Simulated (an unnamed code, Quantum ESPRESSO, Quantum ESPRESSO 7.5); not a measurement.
## Ni(100), 5 layers, one monolayer of C on top sites: vacuum level and surface dipole

Aim: the work function of each face of Ni(100), 5 layers, one monolayer of C on top sites, and how it moves with functional, pseudopotentials and boundary condition.

Main program and level: Quantum ESPRESSO 7.5; plane-wave DFT, PBE, GBRV ultrasoft pseudopotentials (geometry and cross-check by the unnamed code with PAW datasets; geometry under PBE).

## Step 1: Set-up

The cell holds 6 atoms: 5 Ni and 1 C. Its edges and angles: a = 2.489 Å, b = 2.489 Å, c = 26.040 Å, α = 90.0°, β = 90.0°, γ = 90.0°. It derives from Ni. Vacuum lies along c.

## Step 2: Relaxation with the unnamed code

A relaxation in the unnamed code fixes the structure of this slab for the runs on it.

input.yaml reads:

```yaml
crystal:
  lattice:
    - [2.4890158698, 0.0, 0.0]
    - [0.0, 2.4890158698, 0.0]
    - [0.0, 0.0, 26.04]
  atoms:
    - { symbol: Ni, position: [0.0, 0.0, 0.3187403994], spin: 0.7 }
    - { symbol: Ni, position: [0.5, 0.5, 0.386328725], spin: 0.7 }
    - { symbol: Ni, position: [0.0, 0.0, 0.4539170507], spin: 0.7 }
    - { symbol: Ni, position: [0.5, 0.5, 0.5215053763], spin: 0.7 }
    - { symbol: Ni, position: [0.0, 0.0, 0.589093702], spin: 0.7 }
    - { symbol: C, position: [0.0, 0.0, 0.6658986175] }
magnetization:
  spin_polarized: true
kpoints:
  mp_grid: { grid: [12, 12, 1] }
hamiltonian:
  xc: pbe
scf:
  occupations: { method: fermi_dirac, width: 0.1 }
  convergence: { dr2_threshold: 1.0e-08 }
efield:
  axis: 3
  dipole_correction: true
  ramp_position: 0.97
  ramp_width: 0.04
relax:
  f_tol: 0.01
  constraints: [{ sites: [0, 1, 2] }]
output:
  write_potential: true
  write_density: true
  volumetric_format: npy
```

Command:

```console
> dft run input.yaml --threads 4 --pin off --max-ram 8192MiB --backend cpu --events-out ev --progress --plain --runs-dir out
```

Numbers of over 12 decimals in the logs are rounded to 6 here.

The log of the run:

```text
Engine: dft, aarch64-unknown-linux-gnu
Pseudopotentials: kind: paw
Pseudopotential: Ni, paw, valence charge 18, recommended cutoff 420 eV (normal), Ni.paw
Pseudopotential: C, paw, valence charge 4, recommended cutoff 420 eV (normal), C.paw
Functional definition: PBE
  parameter kappa = 0.804
  parameter beta = 0.066725
  exchange = pbe_x(kappa = kappa, mu = beta*pi^2/3)
  correlation = pbe_c(beta = beta)
Crystal: 6 atoms, lattice volume = 161.323 Å³
Basis set: ecut = 420 eV, 3119 PW (Γ), exchange–correlation on 36×36×360 points (8 copies of the dense FFT grid, shifted against one another)
Bands: 59, of which v1, the nominal top of the filled ones, is band 47 counted from 1 (46 counted from 0)
Symmetry: 8 space group operations
k-points: 28 of 144
Non-local potential: Ni, projectors of the file, l = 0: 3, l = 1: 2, l = 2: 3, l = 3: 1
Non-local potential: C, projectors of the file, l = 0: 2, l = 1: 2, l = 2: 1
PAW form: soft (Blöchl's): semilocal exchange-correlation on the pseudo side does not see the compensation charge
PAW one-centre angular grid: Ni, 590 points (default); XC on 64 Gauss nodes
PAW one-centre angular grid: C, 110 points (default); XC on 64 Gauss nodes
Initial density: superposition of atomic densities (neutral atoms: chi_scale 0, normalization atom)
Starting moments: Σ|m| = 3.5 μB on 5 of 6 sites
Initial wavefunctions: pseudopotential atomic-orbital guess
Functional: x = pbe(κ = 0.804, μ = 0.219515), c = pbe(β = 0.066725)
SCF iter   1: F=—  HF=-29439.074689 eV  |F-HF|=—  |Δ(HF+E_count)|=         —  Δρ=2.62e-2 (↑1.58e-2 ↓2.62e-2)  dr2=4.76e0  dr2_m=2.15e-1  M=3.520 μB ∫|m|=3.742 μB  β_m=1.00  ethr=3.10e-3  p=-0.000 e·Å  D=-1.79e-5 V/Å  ΔV_dip=0.00 eV  dr2_dipole=2.13e-2  V_vac-E_F(+/−)=7.16/7.16 eV  ⟨swp⟩=11.1  Hψ=16296  notcnv=0  defer=44
Mixer restart at iter 1: flushing history
efield: sawtooth ramp at fractional position 0.9700 (set: `efield.ramp_position`, or a place that a band, a saddle search or an elastic batch's reference lends), width 0.0400; the density the first Hamiltonian is built on has a dipole p = -0.000 e·Å; the dipole correction subtracts the counter field D = -1.79e-5 V/Å, which shifts the + side's vacuum level by +0.00 eV against the − side's; the planar-averaged density in the ramp window peaks in size at 2.5e-5 e/Å³
preconditioner: auto → LDOS  [metal: Δε(μ)=0.007 eV  Ē_g=6.841 eV  σ=0.100 eV  W_gap=0.02  n_scr=20 (ndim 8)  ℏωp=21.5 eV  f_vac=0.541  D(μ)=10.38/eV (n_scr^D=104)]
spin=Collinear: LDOS preconditioning applied to the charge; magnetization (m = ρ↑ − ρ↓) channel mixes plain (no charge-response kernel on spin).
SCF iter   2: F=—  HF=-29439.880782 eV  |F-HF|=—  |Δ(HF+E_count)|=   8.06e-1  Δρ=1.27e-2 (↑1.27e-2 ↓1.06e-2)  dr2=5.88e-1  dr2_m=8.81e-3  M=3.438 μB ∫|m|=3.848 μB  β_m=0.32  ethr=3.10e-3  p=-0.021 e·Å  D=-2.36e-2 V/Å  ΔV_dip=0.62 eV  dr2_dipole=2.66e-2  V_vac-E_F(+/−)=6.88/6.27 eV  ⟨swp⟩=2.4  Hψ=5572  notcnv=0  defer=124
density mixer auto → msr1: a metal under ldos (density of states about μ 3.46 of a free-electron gas's, 20 screened modes)
SCF iter   3: F=—  HF=-29441.645767 eV  |F-HF|=—  |Δ(HF+E_count)|=    1.76e0  Δρ=6.56e-3 (↑6.56e-3 ↓6.39e-3)  dr2=1.57e-1  dr2_m=9.52e-3  M=3.403 μB ∫|m|=3.841 μB  β_m=0.48  ethr=6.25e-4  p=-0.032 e·Å  D=-3.64e-2 V/Å  ΔV_dip=0.95 eV  dr2_dipole=5.43e-2  V_vac-E_F(+/−)=6.79/5.84 eV  ⟨swp⟩=2.4  Hψ=5467  notcnv=0  defer=128
SCF iter   4: F=—  HF=-29443.371892 eV  |F-HF|=—  |Δ(HF+E_count)|=         —  Δρ=1.11e-2 (↑8.25e-3 ↓1.11e-2)  dr2=2.42e-1  dr2_m=1.11e-1  M=3.149 μB ∫|m|=3.628 μB  β_m=0.48  ethr=1.67e-4  p=-0.046 e·Å  D=-5.19e-2 V/Å  ΔV_dip=1.35 eV  dr2_dipole=1.02e-1  V_vac-E_F(+/−)=6.71/5.36 eV  ⟨swp⟩=2.9  Hψ=6559  notcnv=0  defer=130
SCF iter   5: F=—  HF=-29443.744417 eV  |F-HF|=—  |Δ(HF+E_count)|=   3.73e-1  Δρ=8.72e-3 (↑4.82e-3 ↓8.72e-3)  dr2=6.09e-2  dr2_m=5.60e-2  M=3.007 μB ∫|m|=3.478 μB  β_m=0.74  ethr=1.67e-4  p=-0.052 e·Å  D=-5.85e-2 V/Å  ΔV_dip=1.52 eV  dr2_dipole=1.09e-2  V_vac-E_F(+/−)=6.74/5.22 eV  ⟨swp⟩=2.3  Hψ=5347  notcnv=0  defer=144
SCF iter   6: F=—  HF=-29443.979051 eV  |F-HF|=—  |Δ(HF+E_count)|=   2.35e-1  Δρ=3.33e-3 (↑3.21e-3 ↓3.33e-3)  dr2=4.15e-2  dr2_m=4.11e-3  M=2.798 μB ∫|m|=3.259 μB  β_m=0.77  ethr=6.48e-5  p=-0.060 e·Å  D=-6.73e-2 V/Å  ΔV_dip=1.75 eV  dr2_dipole=5.55e-4  V_vac-E_F(+/−)=6.75/4.99 eV  ⟨swp⟩=2.1  Hψ=6132  notcnv=0  defer=144
SCF iter   7: F=—  HF=-29443.992375 eV  |F-HF|=—  |Δ(HF+E_count)|=   1.33e-2  Δρ=5.11e-3 (↑4.04e-3 ↓5.11e-3)  dr2=1.18e-1  dr2_m=8.15e-4  M=2.767 μB ∫|m|=3.228 μB  β_m=0.57  ethr=4.42e-5  p=-0.063 e·Å  D=-7.12e-2 V/Å  ΔV_dip=1.85 eV  dr2_dipole=2.00e-2  V_vac-E_F(+/−)=6.73/4.88 eV  ⟨swp⟩=2.5  Hψ=7102  notcnv=0  defer=137  recentre
SCF iter   8: F=—  HF=-29443.964520 eV  |F-HF|=—  |Δ(HF+E_count)|=   2.79e-2  Δρ=6.93e-4 (↑5.66e-4 ↓6.93e-4)  dr2=3.36e-3  dr2_m=1.12e-4  M=2.769 μB ∫|m|=3.231 μB  β_m=0.60  ethr=4.42e-5  p=-0.063 e·Å  D=-7.08e-2 V/Å  ΔV_dip=1.84 eV  dr2_dipole=9.38e-4  V_vac-E_F(+/−)=6.71/4.87 eV  ⟨swp⟩=2.5  Hψ=6636  notcnv=0  defer=136
SCF iter   9: F=—  HF=-29443.969032 eV  |F-HF|=—  |Δ(HF+E_count)|=   4.51e-3  Δρ=6.57e-4 (↑4.27e-4 ↓6.57e-4)  dr2=7.90e-4  dr2_m=1.61e-4  M=2.790 μB ∫|m|=3.252 μB  β_m=0.65  ethr=3.58e-6  p=-0.062 e·Å  D=-6.99e-2 V/Å  ΔV_dip=1.82 eV  dr2_dipole=7.89e-6  V_vac-E_F(+/−)=6.71/4.89 eV  ⟨swp⟩=2.9  Hψ=5928  notcnv=0  defer=136
SCF iter  10: F=—  HF=-29443.969588 eV  |F-HF|=—  |Δ(HF+E_count)|=   5.56e-4  Δρ=3.23e-4 (↑2.07e-4 ↓3.23e-4)  dr2=2.74e-4  dr2_m=6.75e-5  M=2.800 μB ∫|m|=3.259 μB  β_m=0.62  ethr=8.40e-7  p=-0.062 e·Å  D=-6.92e-2 V/Å  ΔV_dip=1.80 eV  dr2_dipole=9.01e-5  V_vac-E_F(+/−)=6.71/4.91 eV  ⟨swp⟩=2.1  Hψ=5721  notcnv=0  defer=136
SCF iter  11: F=—  HF=-29443.969591 eV  |F-HF|=—  |Δ(HF+E_count)|=   2.85e-6  Δρ=1.50e-4 (↑1.24e-4 ↓1.50e-4)  dr2=5.92e-5  dr2_m=9.10e-6  M=2.797 μB ∫|m|=3.254 μB  β_m=0.55  ethr=2.91e-7  p=-0.062 e·Å  D=-6.94e-2 V/Å  ΔV_dip=1.81 eV  dr2_dipole=8.61e-8  V_vac-E_F(+/−)=6.71/4.90 eV  ⟨swp⟩=2.2  Hψ=5156  notcnv=0  defer=136
SCF iter  12: F=—  HF=-29443.969588 eV  |F-HF|=—  |Δ(HF+E_count)|=   3.14e-6  Δρ=6.37e-5 (↑6.37e-5 ↓3.21e-5)  dr2=6.64e-6  dr2_m=1.87e-6  M=2.796 μB ∫|m|=3.253 μB  β_m=0.69  ethr=6.30e-8  p=-0.062 e·Å  D=-6.94e-2 V/Å  ΔV_dip=1.81 eV  dr2_dipole=3.90e-8  V_vac-E_F(+/−)=6.71/4.90 eV  ⟨swp⟩=2.1  Hψ=4709  notcnv=0  defer=136
[...]
preconditioner: auto → LDOS  [metal: Δε(μ)=0.018 eV  Ē_g=7.146 eV  σ=0.100 eV  W_gap=0.05  n_scr=14 (ndim 8)  ℏωp=21.5 eV  f_vac=0.557  D(μ)=8.47/eV (n_scr^D=84)]
spin=Collinear: LDOS preconditioning applied to the charge; magnetization (m = ρ↑ − ρ↓) channel mixes plain (no charge-response kernel on spin).
SCF iter   2: F=—  HF=-29444.523491 eV  |F-HF|=—  |Δ(HF+E_count)|=   3.07e-5  Δρ=1.71e-4 (↑1.71e-4 ↓1.62e-4)  dr2=1.34e-4  dr2_m=1.21e-7  M=2.575 μB ∫|m|=2.947 μB  β_m=0.38  ethr=3.38e-7  p=-0.056 e·Å  D=-6.26e-2 V/Å  ΔV_dip=1.63 eV  dr2_dipole=9.49e-6  V_vac-E_F(+/−)=6.53/4.90 eV  ⟨swp⟩=2.0  Hψ=4500  notcnv=0  defer=138
density mixer auto → msr1: a metal under ldos (density of states about μ 3.08 of a free-electron gas's, 20 screened modes)
SCF iter   3: F=—  HF=-29444.523481 eV  |F-HF|=—  |Δ(HF+E_count)|=   9.87e-6  Δρ=9.92e-5 (↑9.92e-5 ↓7.49e-5)  dr2=2.05e-5  dr2_m=5.22e-6  M=2.575 μB ∫|m|=2.947 μB  β_m=0.51  ethr=1.43e-7  p=-0.056 e·Å  D=-6.25e-2 V/Å  ΔV_dip=1.63 eV  dr2_dipole=1.46e-6  V_vac-E_F(+/−)=6.53/4.90 eV  ⟨swp⟩=1.8  Hψ=3880  notcnv=0  defer=138
SCF iter   4: F=—  HF=-29444.523489 eV  |F-HF|=—  |Δ(HF+E_count)|=   7.68e-6  Δρ=4.74e-5 (↑4.74e-5 ↓3.93e-5)  dr2=8.14e-6  dr2_m=8.74e-7  M=2.575 μB ∫|m|=2.947 μB  β_m=0.45  ethr=2.18e-8  p=-0.056 e·Å  D=-6.25e-2 V/Å  ΔV_dip=1.63 eV  dr2_dipole=1.91e-8  V_vac-E_F(+/−)=6.53/4.90 eV  ⟨swp⟩=2.0  Hψ=5025  notcnv=0  defer=138
SCF iter   5: F=—  HF=-29444.523490 eV  |F-HF|=—  |Δ(HF+E_count)|=   1.30e-6  Δρ=1.17e-5 (↑1.17e-5 ↓1.05e-5)  dr2=4.56e-7  dr2_m=1.01e-7  M=2.575 μB ∫|m|=2.946 μB  β_m=0.53  ethr=8.66e-9  p=-0.056 e·Å  D=-6.24e-2 V/Å  ΔV_dip=1.63 eV  dr2_dipole=1.05e-7  V_vac-E_F(+/−)=6.53/4.90 eV  ⟨swp⟩=2.0  Hψ=4837  notcnv=0  defer=138
SCF iter   6: F=—  HF=-29444.523491 eV  |F-HF|=—  |Δ(HF+E_count)|=   1.17e-6  Δρ=7.85e-6 (↑7.85e-6 ↓7.12e-6)  dr2=3.83e-7  dr2_m=3.61e-8  M=2.575 μB ∫|m|=2.946 μB  β_m=0.50  ethr=4.85e-10  p=-0.056 e·Å  D=-6.24e-2 V/Å  ΔV_dip=1.63 eV  dr2_dipole=2.79e-8  V_vac-E_F(+/−)=6.53/4.90 eV  ⟨swp⟩=3.1  Hψ=6493  notcnv=0  defer=138
SCF iter   7: F=—  HF=-29444.523491 eV  |F-HF|=—  |Δ(HF+E_count)|=   3.95e-7  Δρ=3.95e-6 (↑3.64e-6 ↓3.95e-6)  dr2=1.80e-8  dr2_m=1.63e-8  M=2.575 μB ∫|m|=2.946 μB  β_m=0.57  ethr=4.07e-10  p=-0.056 e·Å  D=-6.24e-2 V/Å  ΔV_dip=1.63 eV  dr2_dipole=1.51e-9  V_vac-E_F(+/−)=6.53/4.90 eV  ⟨swp⟩=2.0  Hψ=4561  notcnv=0  defer=138
SCF iter   8: F=—  HF=-29444.523491 eV  |F-HF|=—  |Δ(HF+E_count)|=   2.61e-8  Δρ=2.06e-6 (↑2.06e-6 ↓1.95e-6)  dr2=1.45e-8  dr2_m=4.23e-9  M=2.575 μB ∫|m|=2.946 μB  β_m=0.63  ethr=1.91e-11  p=-0.056 e·Å  D=-6.24e-2 V/Å  ΔV_dip=1.63 eV  dr2_dipole=4.03e-9  V_vac-E_F(+/−)=6.53/4.90 eV  ⟨swp⟩=2.7  Hψ=6261  notcnv=0  defer=138
SCF iter   9: F=—  HF=-29444.523491 eV  |F-HF|=—  |Δ(HF+E_count)|=   2.40e-8  Δρ=1.52e-6 (↑1.52e-6 ↓6.55e-7)  dr2=5.40e-9  dr2_m=8.22e-10  M=2.575 μB ∫|m|=2.946 μB  β_m=0.55  ethr=1.54e-11  p=-0.056 e·Å  D=-6.24e-2 V/Å  ΔV_dip=1.63 eV  dr2_dipole=4.19e-10  V_vac-E_F(+/−)=6.53/4.90 eV  ⟨swp⟩=2.3  Hψ=5494  notcnv=0  defer=138
SCF iter  10: F=—  HF=-29444.523491 eV  |F-HF|=—  |Δ(HF+E_count)|=   1.34e-9  Δρ=2.10e-6 (↑5.28e-7 ↓2.10e-6)  dr2=2.23e-8  dr2_m=1.09e-9  M=2.575 μB ∫|m|=2.946 μB  β_m=0.49  ethr=5.75e-12  p=-0.056 e·Å  D=-6.24e-2 V/Å  ΔV_dip=1.63 eV  dr2_dipole=6.07e-9  V_vac-E_F(+/−)=6.53/4.90 eV  ⟨swp⟩=2.3  Hψ=5316  notcnv=0  defer=138
SCF iter  11: F=-29444.523491 eV  HF=-29444.523491 eV  |F-HF|=1.58e-9  |Δ(HF+E_count)|=  2.44e-10  Δρ=7.59e-7 (↑1.69e-7 ↓7.59e-7)  dr2=3.62e-9  dr2_m=2.02e-10  M=2.575 μB ∫|m|=2.946 μB  ethr=5.75e-12  p=-0.056 e·Å  D=-6.24e-2 V/Å  ΔV_dip=1.63 eV  dr2_dipole=1.09e-9  V_vac-E_F(+/−)=6.53/4.90 eV  ⟨swp⟩=7.1  Hψ=19810  notcnv=0
SCF 6 converged in 11 iterations: F = -29444.523491 eV  dr2 = 3.62e-9
relax step   6: F+E_penalty+E_count = -29444.52349147 eV  Δ(F+E_penalty+E_count) = -1.406e-4 eV  max|allowed force component| = 9.085e-4 eV/Å  Δτ_max = 0.0053 Å  (11 SCF iters, accepted)
NSCF: frozen V_eff on 28 k-points
the band table was solved once a step of the walk had ended and its energy, with any forces and stress, was formed, with the checks that follow a solve (17402 applications of the Hamiltonian). They found nothing against the state; the energy, forces and stress were not computed again (output.eigenvalues in the input reference)
WARN: The output density's exchange-correlation potential varies sharply where the density is thin. Do not read a vacuum level from v_tot or v_xc, or from such a field of the output density. On a cell that repeats whose density bears no net charge and no dipole along the vacuum's axis use v_es (v_loc + v_h of the components); under efield.dipole_correction with no amplitude use v_es + v_field, which holds any externa [...]
SCF converged after 11 iterations
Magnetization: 2.5748 μB (48.2874 up, 45.7126 down)
Absolute magnetization: 2.9489 μB (∫|ρ↑−ρ↓|, with the PAW one-centre terms)
Spin contamination: 0.0735 ħ² per cell (⟨S²⟩ above its minimum at these occupations)
Per-site moments (μB) at R_I (Å): [(0.760033, 1.026719), (0.695602, 1.026719), (0.650495, 1.020918), (0.548978, 1.020918), (0.059368, 0.690771), (0.00638574, 0.690771)]
Free energy (F): -29444.523491 eV
Harris-Foulkes:  -29444.523491 eV  (|F-HF|=1.58e-9)
Internal energy: -29444.246313 eV  (E = F + TS)
E sigma→0 (E₀):  -29444.384902 eV
Entropy (-TS):   -0.277178 eV (-46.196 meV/atom)
Fermi energy:    3.081837 eV
Dipole field:    D = -0.062365 V/Å  (p = -0.055600 e·Å, saw-weighted, corrected)
Work function:   Φ+ = 6.5258 eV   Φ− = 4.9018 eV
Levels:          The Fermi level and band energies are counted from a zero that moves with the ramp; work functions are not
--- Per-component energies (eV) ---
  E_band       = -2790.101063
  E_kinetic    = 1485.764014
  E_local      = -249474.847811  (includes V_loc(G=0)·N_el)
  E_nonlocal   = 3209.482051
  E_hartree    = 122613.858413
  E_xc         = -466.447294
  E_vxc        = -598.584985  (∫ρ·V_xc dr)
  E_paw        = -8248.702096  (= ΣΔE_a)
  E_vpaw       = -2635.487587  (= ΣTr[D̂ρ^β])
  E_aug_tail   = 0.002527  (compensation charges beyond the density's cutoff)
  E_efield     = 0.001734  (sawtooth field / dipole correction)
  E_vefield    = -4.143621  (∫n·V_field dr)
  E_ewald      = 101436.642150
  E_smearing   = -0.277178  (= −TS)
  E_closure    = 0.000000  (closes the sum)
  Σ components = -29444.523491   (vs F -29444.523491, Δ=0.00e0)
--- Forces (eV/Å), atoms counted from 1 ---
  atom   1  Ni    -0.00000000     0.00000000     0.32287105
  atom   2  Ni    -0.00000000     0.00000000    -0.36321905
  atom   3  Ni    -0.00000000     0.00000000     0.04142762
  atom   4  Ni    -0.00000000     0.00000000     0.00020277
  atom   5  Ni    -0.00000000     0.00000000    -0.00090847
  atom   6  C      0.00000000     0.00000000    -0.00037795
  max |Σ_I F_I| component: 4.03e-6 eV/Å
--- Band table (eV; the first three rows and the last of 56) ---
  k-point 0 ↑: bands = [... 43 lower, 2.1558, 2.1558, 2.2702, 2.4547, 2.5316, 2.5316, 2.5735, 2.8855, ... 8 higher]
  k-point 1 ↑: bands = [... 43 lower, 1.9916, 2.1425, 2.2716, 2.3307, 2.3784, 2.5011, 2.5884, 3.3346, ... 8 higher]
  k-point 2 ↑: bands = [... 43 lower, 1.9233, 2.0424, 2.2741, 2.2919, 2.4822, 2.5333, 2.5866, 4.0528, ... 8 higher]
  k-point 27 ↓: bands = [... 43 lower, 3.3017, 3.4609, 3.4723, 3.5927, 3.7655, 5.9960, 6.4231, 6.4231, ... 8 higher]
--- Relaxed structure (6 steps of the walk, 6 accepted, 0 SCFs on fresh bases) ---
  F+E_penalty+E_count = -29444.52349147 eV   max|allowed force component| = 9.085e-4 eV/Å
  atoms:
    - { symbol: Ni, position: [0.0, 0.0, 0.3187403994] }
    - { symbol: Ni, position: [0.5, 0.5, 0.386328725] }
    - { symbol: Ni, position: [0.0, 0.0, 0.4539170507] }
    - { symbol: Ni, position: [0.5, 0.5, 0.520739] }
    - { symbol: Ni, position: [0, 0.0, 0.591548] }
    - { symbol: C, position: [0, 0.0, 0.655857] }
```

It took 2.5 min on 4 threads of Arm Neoverse V1, shared host; peak memory 0.75 GiB; 9.7 min of CPU time.

The steps of the relaxation:

| step | energy less that of the first step (eV) | largest force component (eV/Å) |
| --- | --- | --- |
| 1 | 0.0000 | 2.4707 |
| 2 | -0.2660 | 2.3010 |
| 3 | -0.4057 | 3.0222 |
| 4 | -0.5478 | 0.4636 |
| 5 | -0.5538 | 0.0724 |
| 6 | -0.5539 | 0.0009 |

The atoms that moved most (Å):

```
atom     dx     dy      dz  length
  C6  0.000  0.000  -0.261   0.261
 Ni5  0.000  0.000   0.064   0.064
 Ni4  0.000  0.000  -0.020   0.020
```

The relaxation lowers the energy by 92 meV an atom. Held were the atoms numbered 1, 2 and 3; the forces quoted are those on the free ones.

Numbers from this step:

```
free energy                     : -29444.5235 eV
energy at zero smearing         : -29444.3849 eV
smearing term TS                : 0.2772 eV
Fermi energy                    : 3.082 eV
total moment                    : 2.575 μB
absolute magnetization          : 2.949 μB
site moments                    : 0.7600, 0.6956, 0.6505, 0.5490, 0.05937, 0.006386 μB
symmetry operations             : 8
work function of the upper face : 6.526 eV
work function of the lower face : 4.902 eV
dipole along the normal         : -0.05560 e·Å
```

[end of part 1 of 12]

[Logs are printed without paths, hosts, clocks, repeated set-up lines and the standing remarks that a program may print on its own settings, such as how far it seeks lower states.]

[Hosts, paths, dates, database ids (printed as entryN), source tags and the programs' standing remarks are cut or masked in the printed files.]

[Maps of the electrostatic potential energy from the unnamed code leave out the sawtooth potential of an applied field or a dipole correction, so their vacuum need not be flat; planar profiles and work functions include it.]
